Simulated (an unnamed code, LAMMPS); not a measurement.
# Amorphous carbon (100 atoms): a short ab initio trajectory, part 2 of 3

How do the atoms of amorphous carbon (100 atoms) move, and what local order do they keep?

unnamed code; Kohn-Sham DFT, revPBE, PAW (set soft_2), plane waves.

The cell: 100 C. The quench rate of 100 K/ps far exceeds what a furnace or splat quench reaches. The starting topology of bonds comes from the classical model.

So far. Step 3 (Single point at the start): Neighbours are counted within 1.85 Å (C-C).

## (4) Dynamics started at 600 K

A Langevin thermostat couples each atom to a heat bath, at the price of damped dynamics. The time step is 1.0 fs.

Input file input.yaml:

```yaml
crystal:
  lattice:
    - [8.8077, 0.0, 0.0]
    - [0.0, 8.8077, 0.0]
    - [0.0, 0.0, 8.8077]
  atoms:
    [... the 100 atom lines of step 3 ...]
kpoints:
  mp_grid: { grid: [1, 1, 1] }
hamiltonian:
  xc: revpbe
scf:
  occupations: { method: fermi_dirac, width: 0.025 }
output:
  forces: true
  stress: true
md:
  timestep: 1.0
  n_steps: 112
  ensemble: nvt_langevin
  temperature: 600
  initial_velocities: maxwell_boltzmann
  seed: 1091
```

The run is started by

```
$ dft run input.yaml --threads 8 --pin off --max-ram 15872MiB --backend cpu --events-out ev --progress --plain --runs-dir out
```

Numbers of over 12 decimals in the logs are rounded to 6 here.

Output:

```text
Warning: md: disabling space-group detection — thermal motion breaks the input geometry's symmetry, so no spatial operation reduces the k-mesh or symmetrises the density; time reversal is kept, so that k and −k are solved as one point where they differ and the mesh holds both, and exact exchange and, on two spinor components, a DFT+U term hold to it where the run has them: [...]
Warning: output.stress: scf.convergence.dr2_threshold = 1e-7 eV (the SCF's general default) is looser than the 1e-8 eV advised for a printed stress (1e-10 eV for each atom of the cell: 100). What an SCF threshold leaves in a stress goes as its square root, and in the free energy as the threshold itself, and one threshold admits the most on a small cell: [...]
[...]
Crystal: 100 atoms, lattice volume = 683.262 Å³
Basis set: ecut = 420 eV, 13301 PW (Γ), exchange–correlation on 120×120×120 points (8 copies of the dense FFT grid, shifted against one another)
Bands: 300, of which v1, the nominal top of the filled ones, is band 200 counted from 1 (199 counted from 0)
Symmetry: 1 space group operations
k-points: 1
[...]
SCF iter   1: F=—  HF=-25076.931693 eV  |F-HF|=—  |Δ(HF+E_count)|=         —  Δρ=2.21e-2  dr2=8.72e0  ethr=1.77e-3  ⟨swp⟩=6.0  Hψ=1336  notcnv=0  defer=34
[...]
SCF iter  10: F=-25076.005062 eV  HF=-25076.005062 eV  |F-HF|=8.04e-9  |Δ(HF+E_count)|=   1.06e-7  Δρ=1.85e-6  dr2=4.99e-8  ethr=2.50e-11  ⟨swp⟩=4.0  Hψ=836  notcnv=0
SCF 1 converged in 10 iterations: F = -25076.005062 eV  dr2 = 4.99e-8
[...]
md step     0: t =     0.00 fs  T =   594.0 K  F+E_penalty+E_count = -25076.00506193 eV  E_kin = 7.678044 eV  P_inst = 12.5620 GPa  (10 SCF iters)
[...]
md step     1: t =     1.00 fs  T =   566.2 K  F+E_penalty+E_count = -25075.70496802 eV  E_kin = 7.318759 eV  P_inst = 12.7065 GPa  (8 SCF iters)
[...]
md step     2: t =     2.00 fs  T =   557.9 K  F+E_penalty+E_count = -25075.43039439 eV  E_kin = 7.211595 eV  P_inst = 12.9602 GPa  (8 SCF iters)
md step     3: t =     3.00 fs  T =   533.5 K  F+E_penalty+E_count = -25075.22974700 eV  E_kin = 6.895461 eV  P_inst = 13.1876 GPa  (8 SCF iters)
md step     4: t =     4.00 fs  T =   510.4 K  F+E_penalty+E_count = -25075.16423488 eV  E_kin = 6.597852 eV  P_inst = 13.3887 GPa  (8 SCF iters)
md step     5: t =     5.00 fs  T =   526.6 K  F+E_penalty+E_count = -25075.25612099 eV  E_kin = 6.807043 eV  P_inst = 13.6421 GPa  (6 SCF iters)
md step     6: t =     6.00 fs  T =   539.6 K  F+E_penalty+E_count = -25075.45016752 eV  E_kin = 6.974523 eV  P_inst = 13.8669 GPa  (6 SCF iters)
md step     7: t =     7.00 fs  T =   557.7 K  F+E_penalty+E_count = -25075.74466652 eV  E_kin = 7.208763 eV  P_inst = 14.0607 GPa  (6 SCF iters)
md step     8: t =     8.00 fs  T =   594.0 K  F+E_penalty+E_count = -25076.13685077 eV  E_kin = 7.678603 eV  P_inst = 14.2600 GPa  (6 SCF iters)
md step     9: t =     9.00 fs  T =   644.5 K  F+E_penalty+E_count = -25076.55656933 eV  E_kin = 8.331218 eV  P_inst = 14.4717 GPa  (6 SCF iters)
md step    10: t =    10.00 fs  T =   685.3 K  F+E_penalty+E_count = -25076.95239614 eV  E_kin = 8.858798 eV  P_inst = 14.6269 GPa  (8 SCF iters)
md step    11: t =    11.00 fs  T =   713.1 K  F+E_penalty+E_count = -25077.31170855 eV  E_kin = 9.216904 eV  P_inst = 14.7058 GPa  (6 SCF iters)
md step    12: t =    12.00 fs  T =   733.6 K  F+E_penalty+E_count = -25077.61556257 eV  E_kin = 9.482367 eV  P_inst = 14.7362 GPa  (7 SCF iters)
md step    13: t =    13.00 fs  T =   740.6 K  F+E_penalty+E_count = -25077.86768413 eV  E_kin = 9.573623 eV  P_inst = 14.6928 GPa  (6 SCF iters)
md step    14: t =    14.00 fs  T =   753.3 K  F+E_penalty+E_count = -25078.07877724 eV  E_kin = 9.736587 eV  P_inst = 14.5884 GPa  (6 SCF iters)
md step    15: t =    15.00 fs  T =   753.6 K  F+E_penalty+E_count = -25078.21451329 eV  E_kin = 9.740632 eV  P_inst = 14.4070 GPa  (6 SCF iters)
md step    16: t =    16.00 fs  T =   743.2 K  F+E_penalty+E_count = -25078.25090002 eV  E_kin = 9.607067 eV  P_inst = 14.1564 GPa  (6 SCF iters)
md step    17: t =    17.00 fs  T =   757.8 K  F+E_penalty+E_count = -25078.18159172 eV  E_kin = 9.795665 eV  P_inst = 13.9382 GPa  (6 SCF iters)
md step    18: t =    18.00 fs  T =   725.1 K  F+E_penalty+E_count = -25078.02782358 eV  E_kin = 9.373168 eV  P_inst = 13.6275 GPa  (6 SCF iters)
md step    19: t =    19.00 fs  T =   693.7 K  F+E_penalty+E_count = -25077.88506449 eV  E_kin = 8.967375 eV  P_inst = 13.2911 GPa  (6 SCF iters)
md step    20: t =    20.00 fs  T =   682.6 K  F+E_penalty+E_count = -25077.88448371 eV  E_kin = 8.823142 eV  P_inst = 12.9358 GPa  (8 SCF iters)
md step    21: t =    21.00 fs  T =   702.7 K  F+E_penalty+E_count = -25078.08989417 eV  E_kin = 9.082465 eV  P_inst = 12.5767 GPa  (6 SCF iters)
md step    22: t =    22.00 fs  T =   745.9 K  F+E_penalty+E_count = -25078.49501577 eV  E_kin = 9.641905 eV  P_inst = 12.2173 GPa  (6 SCF iters)
md step    23: t =    23.00 fs  T =   780.3 K  F+E_penalty+E_count = -25079.02644034 eV  E_kin = 10.086276 eV  P_inst = 11.8224 GPa  (6 SCF iters)
[...]
md step   105: t =   105.00 fs  T =   767.0 K  F+E_penalty+E_count = -25086.15645151 eV  E_kin = 9.914856 eV  P_inst = 10.1467 GPa  (5 SCF iters)
md step   106: t =   106.00 fs  T =   778.6 K  F+E_penalty+E_count = -25085.98365417 eV  E_kin = 10.064370 eV  P_inst = 10.2027 GPa  (5 SCF iters)
md step   107: t =   107.00 fs  T =   764.7 K  F+E_penalty+E_count = -25085.86414628 eV  E_kin = 9.884551 eV  P_inst = 10.1832 GPa  (5 SCF iters)
md step   108: t =   108.00 fs  T =   760.3 K  F+E_penalty+E_count = -25085.84883102 eV  E_kin = 9.827664 eV  P_inst = 10.1282 GPa  (5 SCF iters)
md step   109: t =   109.00 fs  T =   789.9 K  F+E_penalty+E_count = -25085.95144417 eV  E_kin = 10.210451 eV  P_inst = 10.0747 GPa  (5 SCF iters)
md step   110: t =   110.00 fs  T =   800.4 K  F+E_penalty+E_count = -25086.13718995 eV  E_kin = 10.345538 eV  P_inst = 9.9605 GPa  (7 SCF iters)
md step   111: t =   111.00 fs  T =   833.1 K  F+E_penalty+E_count = -25086.34322526 eV  E_kin = 10.769190 eV  P_inst = 9.8826 GPa  (5 SCF iters)
[...]
md step   112: t =   112.00 fs  T =   819.0 K  F+E_penalty+E_count = -25086.55974365 eV  E_kin = 10.586641 eV  P_inst = 9.7114 GPa  (8 SCF iters)
SCF converged after 8 iterations
Free energy (F): -25086.559744 eV
[...]
Internal energy: -25086.543537 eV  (E = F + TS)
E sigma→0 (E₀):  -25086.551640 eV
Entropy (-TS):   -0.016207 eV (-0.162 meV/atom)
Fermi energy:    10.804881 eV
[...]
--- Forces (eV/Å), atoms counted from 1 ---
  atom   1  C      1.05096564    -0.04322931    -0.86169971
  atom   2  C     -0.76008860    -1.48148657    -1.47107807
  atom   3  C      0.42921342     1.18670525     1.16488778
  atom   4  C      1.17479563     1.27116519     2.42258892
  atom   5  C     -0.25344657    -2.35178979     1.24530418
  atom   6  C     -1.05847802    -0.31719428    -0.30373572
  atom   7  C     -2.63819128    -0.20578220    -1.88439851
  atom   8  C     -0.15795352     2.88162223    -0.33121570
  atom   9  C     -0.37598323     1.26023668    -0.78306319
  atom  10  C      1.29649747    -0.29979535     0.26642124
  atom  11  C     -2.70781016     1.22159102    -0.31840377
  atom  12  C      1.33676019     2.42738798    -2.32431408
  atom  13  C     -0.25302523     1.52166794     0.10242126
  atom  14  C      1.07616955     2.01618835     0.09811233
[...]
atom  99  C     -0.99515405     2.31545834    -0.67423778
  atom 100  C     -0.67652497     0.26134817    -0.96750650
  max |Σ_I F_I| component: 2.14e-5 eV/Å
--- Stress (GPa, compression-positive) ---
        3.845022      -6.492859      -5.788340
       -6.492860      12.179815       1.057459
       -5.788340       1.057460       8.144507
  P = ⅓ Tr σ = 8.0564 GPa (80.564 kbar)
--- MD trajectory: 112 steps, t = 0.0 → 112.0 fs ---
  final state: T = 819.0 K   F+E_penalty+E_count = -25086.55974365 eV   E_kin = 10.586641 eV
```

Run time: 6 min. Hardware: 8 threads of Arm Neoverse V1, shared host; peak memory 0.96 GiB.

The program notes that the SCF threshold is loose for the stress and it switched symmetry off.

Rows from the run:

| time (fs) | T (K) | potential (meV/atom) |
| --- | --- | --- |
| 0.0 | 594 | 0.0 |
| 7.0 | 558 | 2.6 |
| 15.0 | 754 | -22.1 |
| 22.0 | 746 | -24.9 |
| 30.0 | 882 | -44.8 |
| 37.0 | 873 | -46.8 |
| 45.0 | 1011 | -74.1 |
| 52.0 | 964 | -77.4 |
| 60.0 | 912 | -76.6 |
| 67.0 | 810 | -67.6 |
| 75.0 | 852 | -79.4 |
| 82.0 | 834 | -81.6 |
| 90.0 | 731 | -77.6 |
| 97.0 | 801 | -95.1 |
| 105.0 | 767 | -101.5 |
| 112.0 | 819 | -105.5 |

Mean square displacement from the first frame to the last: C 0.13 Å².

Mean square displacement against time lag:

| time lag (fs) | mean square displacement (Å²) |
| --- | --- |
| 1.0 | 1.7e-4 |
| 3.0 | 0.00149 |
| 5.0 | 0.00401 |
| 7.0 | 0.00748 |
| 12.0 | 0.0184 |
| 14.0 | 0.0229 |
| 17.0 | 0.0292 |
| 19.0 | 0.0330 |
| 21.0 | 0.0363 |
| 23.0 | 0.0394 |
| 26.0 | 0.0438 |
| 30.0 | 0.0494 |
| 33.0 | 0.0536 |
| 35.0 | 0.0564 |
| 37.0 | 0.0592 |
| 39.0 | 0.0619 |
| 42.0 | 0.0658 |
| 44.0 | 0.0684 |
| 49.0 | 0.0746 |
| 51.0 | 0.0770 |
| 53.0 | 0.0795 |
| 56.0 | 0.0832 |

Over the second half of 112 fs the temperature averages 820 K with swings of 50 K r.m.s. The atoms reach a mean square displacement of 0.13 Å² at the end; the farthest move is 0.87 Å. The mean temperature of 820 K lies well off the 600 K of the input, so the thermostat hasn't yet brought the run to equilibrium. The count of bonds goes from 165 in the first frame to 172 in the last, by one set of cutoffs: 5 pairs passed out of them and 12 came within. The run spans 0.11 ps, too short for its means to be equilibrium values.

## (5) Distances and neighbours late in the run

The g(r) is a mean over the second half; what follows it is taken at the last frame.

Bonds before and after, by the cutoffs listed below:

| pair | bonds before | bonds after | mean before (Å) | mean after (Å) | spread before (Å) | spread after (Å) |
| --- | --- | --- | --- | --- | --- | --- |
| C-C | 165 | 172 | 1.496 | 1.520 | 0.063 | 0.093 |

Density 2.92 g/cm³, 6.833 Å³ an atom.

Mean of 16 frames. Pair distribution function in bins of 0.1 Å:

| r (Å) | total |
| --- | --- |
| 1.25 | 0.01 |
| 1.35 | 0.87 |
| 1.45 | 3.03 |
| 1.55 | 2.99 |
| 1.65 | 0.96 |
| 1.75 | 0.19 |
| 1.85 | 0.09 |
| 1.95 | 0.06 |
| 2.05 | 0.12 |
| 2.15 | 0.23 |
| 2.25 | 0.51 |
| 2.35 | 1.12 |
| 2.45 | 1.75 |
| 2.55 | 1.85 |
| 2.65 | 1.59 |
| 2.75 | 1.15 |
| 2.85 | 1.04 |
| 2.95 | 0.88 |
| 3.05 | 0.89 |
| 3.15 | 1.05 |
| 3.25 | 1.08 |
| 3.35 | 0.97 |
| 3.45 | 1.01 |
| 3.55 | 1.03 |
| 3.65 | 1.01 |
| 3.75 | 1.17 |
| 3.85 | 1.08 |
| 3.95 | 0.89 |
| 4.05 | 0.80 |
| 4.15 | 0.80 |
| 4.25 | 0.89 |
| 4.35 | 0.96 |

Bonds by pair of elements; cutoffs follow the first minimum of g(r), held within bounds set by covalent radii, and pairs that aren't listed don't count as bonded:

| pair A-B | cutoff (Å) | bonds | mean length (Å) | spread (Å) | shortest (Å) | B about A | A about B |
| --- | --- | --- | --- | --- | --- | --- | --- |
| C-C | 1.85 | 172 | 1.52 | 0.093 | 1.30 | 3.44 | 3.44 |

How many atoms have how many bonded neighbours:

| element | mean | 2 | 3 | 4 |
| --- | --- | --- | --- | --- |
| C | 3.44 | 2 | 52 | 46 |

Bond angles, per cent of each kind in bins of 5°:

| angle (°) | C-C-C |
| --- | --- |
| 50–55 | 0.5 |
| 55–60 | 0.0 |
| 60–65 | 0.0 |
| 65–70 | 0.0 |
| 70–75 | 0.2 |
| 75–80 | 0.2 |
| 80–85 | 1.4 |
| 85–90 | 2.3 |
| 90–95 | 3.5 |
| 95–100 | 6.2 |
| 100–105 | 10.6 |
| 105–110 | 15.0 |
| 110–115 | 16.6 |
| 115–120 | 15.9 |
| 120–125 | 12.7 |
| 125–130 | 8.1 |
| 130–135 | 3.9 |
| 135–140 | 1.8 |
| 140–145 | 0.9 |
| 145–150 | 0.2 |

Bond angles (no mean is given where the spread exceeds 20°):

| angle | count | mean (°) | spread (°) |
| --- | --- | --- | --- |
| C-C-C | 434 | 112 | 12.8 |

Bond length by coordination (bonds to H left out):

| element | coordination | atoms | mean bond length (Å) |
| --- | --- | --- | --- |
| C | 2 | 2 | 1.42 |
| C | 3 | 52 | 1.48 |
| C | 4 | 46 | 1.56 |

Rings of the network by King's shortest-path rule, up to 12 atoms, one path for each pair of neighbours; H, halogens, alkali and alkaline-earth atoms are left out, and the last column divides by all other atoms, bonded or not:

| ring size (atoms) | rings | per network atom |
| --- | --- | --- |
| 3 | 1 | 0.01 |
| 4 | 3 | 0.03 |
| 5 | 18 | 0.18 |
| 6 | 26 | 0.26 |
| 7 | 31 | 0.31 |
| 8 | 27 | 0.27 |
| 9 | 10 | 0.1 |
| 10 | 11 | 0.11 |
| 11 | 2 | 0.02 |

By these cutoffs 52 % of C atoms have 3 bonded neighbours. The C-C-C angle averages 112° with a spread of 13°. Read as hybridisation, 46 % of the carbon is sp3 and 52 % sp2. Bonds at C atoms with 3 neighbours average 1.48 Å, against 1.56 Å at those with 4. Rings of 7 atoms are the most common (24 % of those counted); sizes run from 3 to 11.

(Continued in part 3 of 3.)

[Logs are printed without paths, hosts, clocks, repeated set-up lines and the standing remarks that a program may print on its own settings, such as how far it seeks lower states.]

[Hosts, paths, dates, database ids (printed as entryN), source tags and the programs' standing remarks are cut or masked in the printed files.]
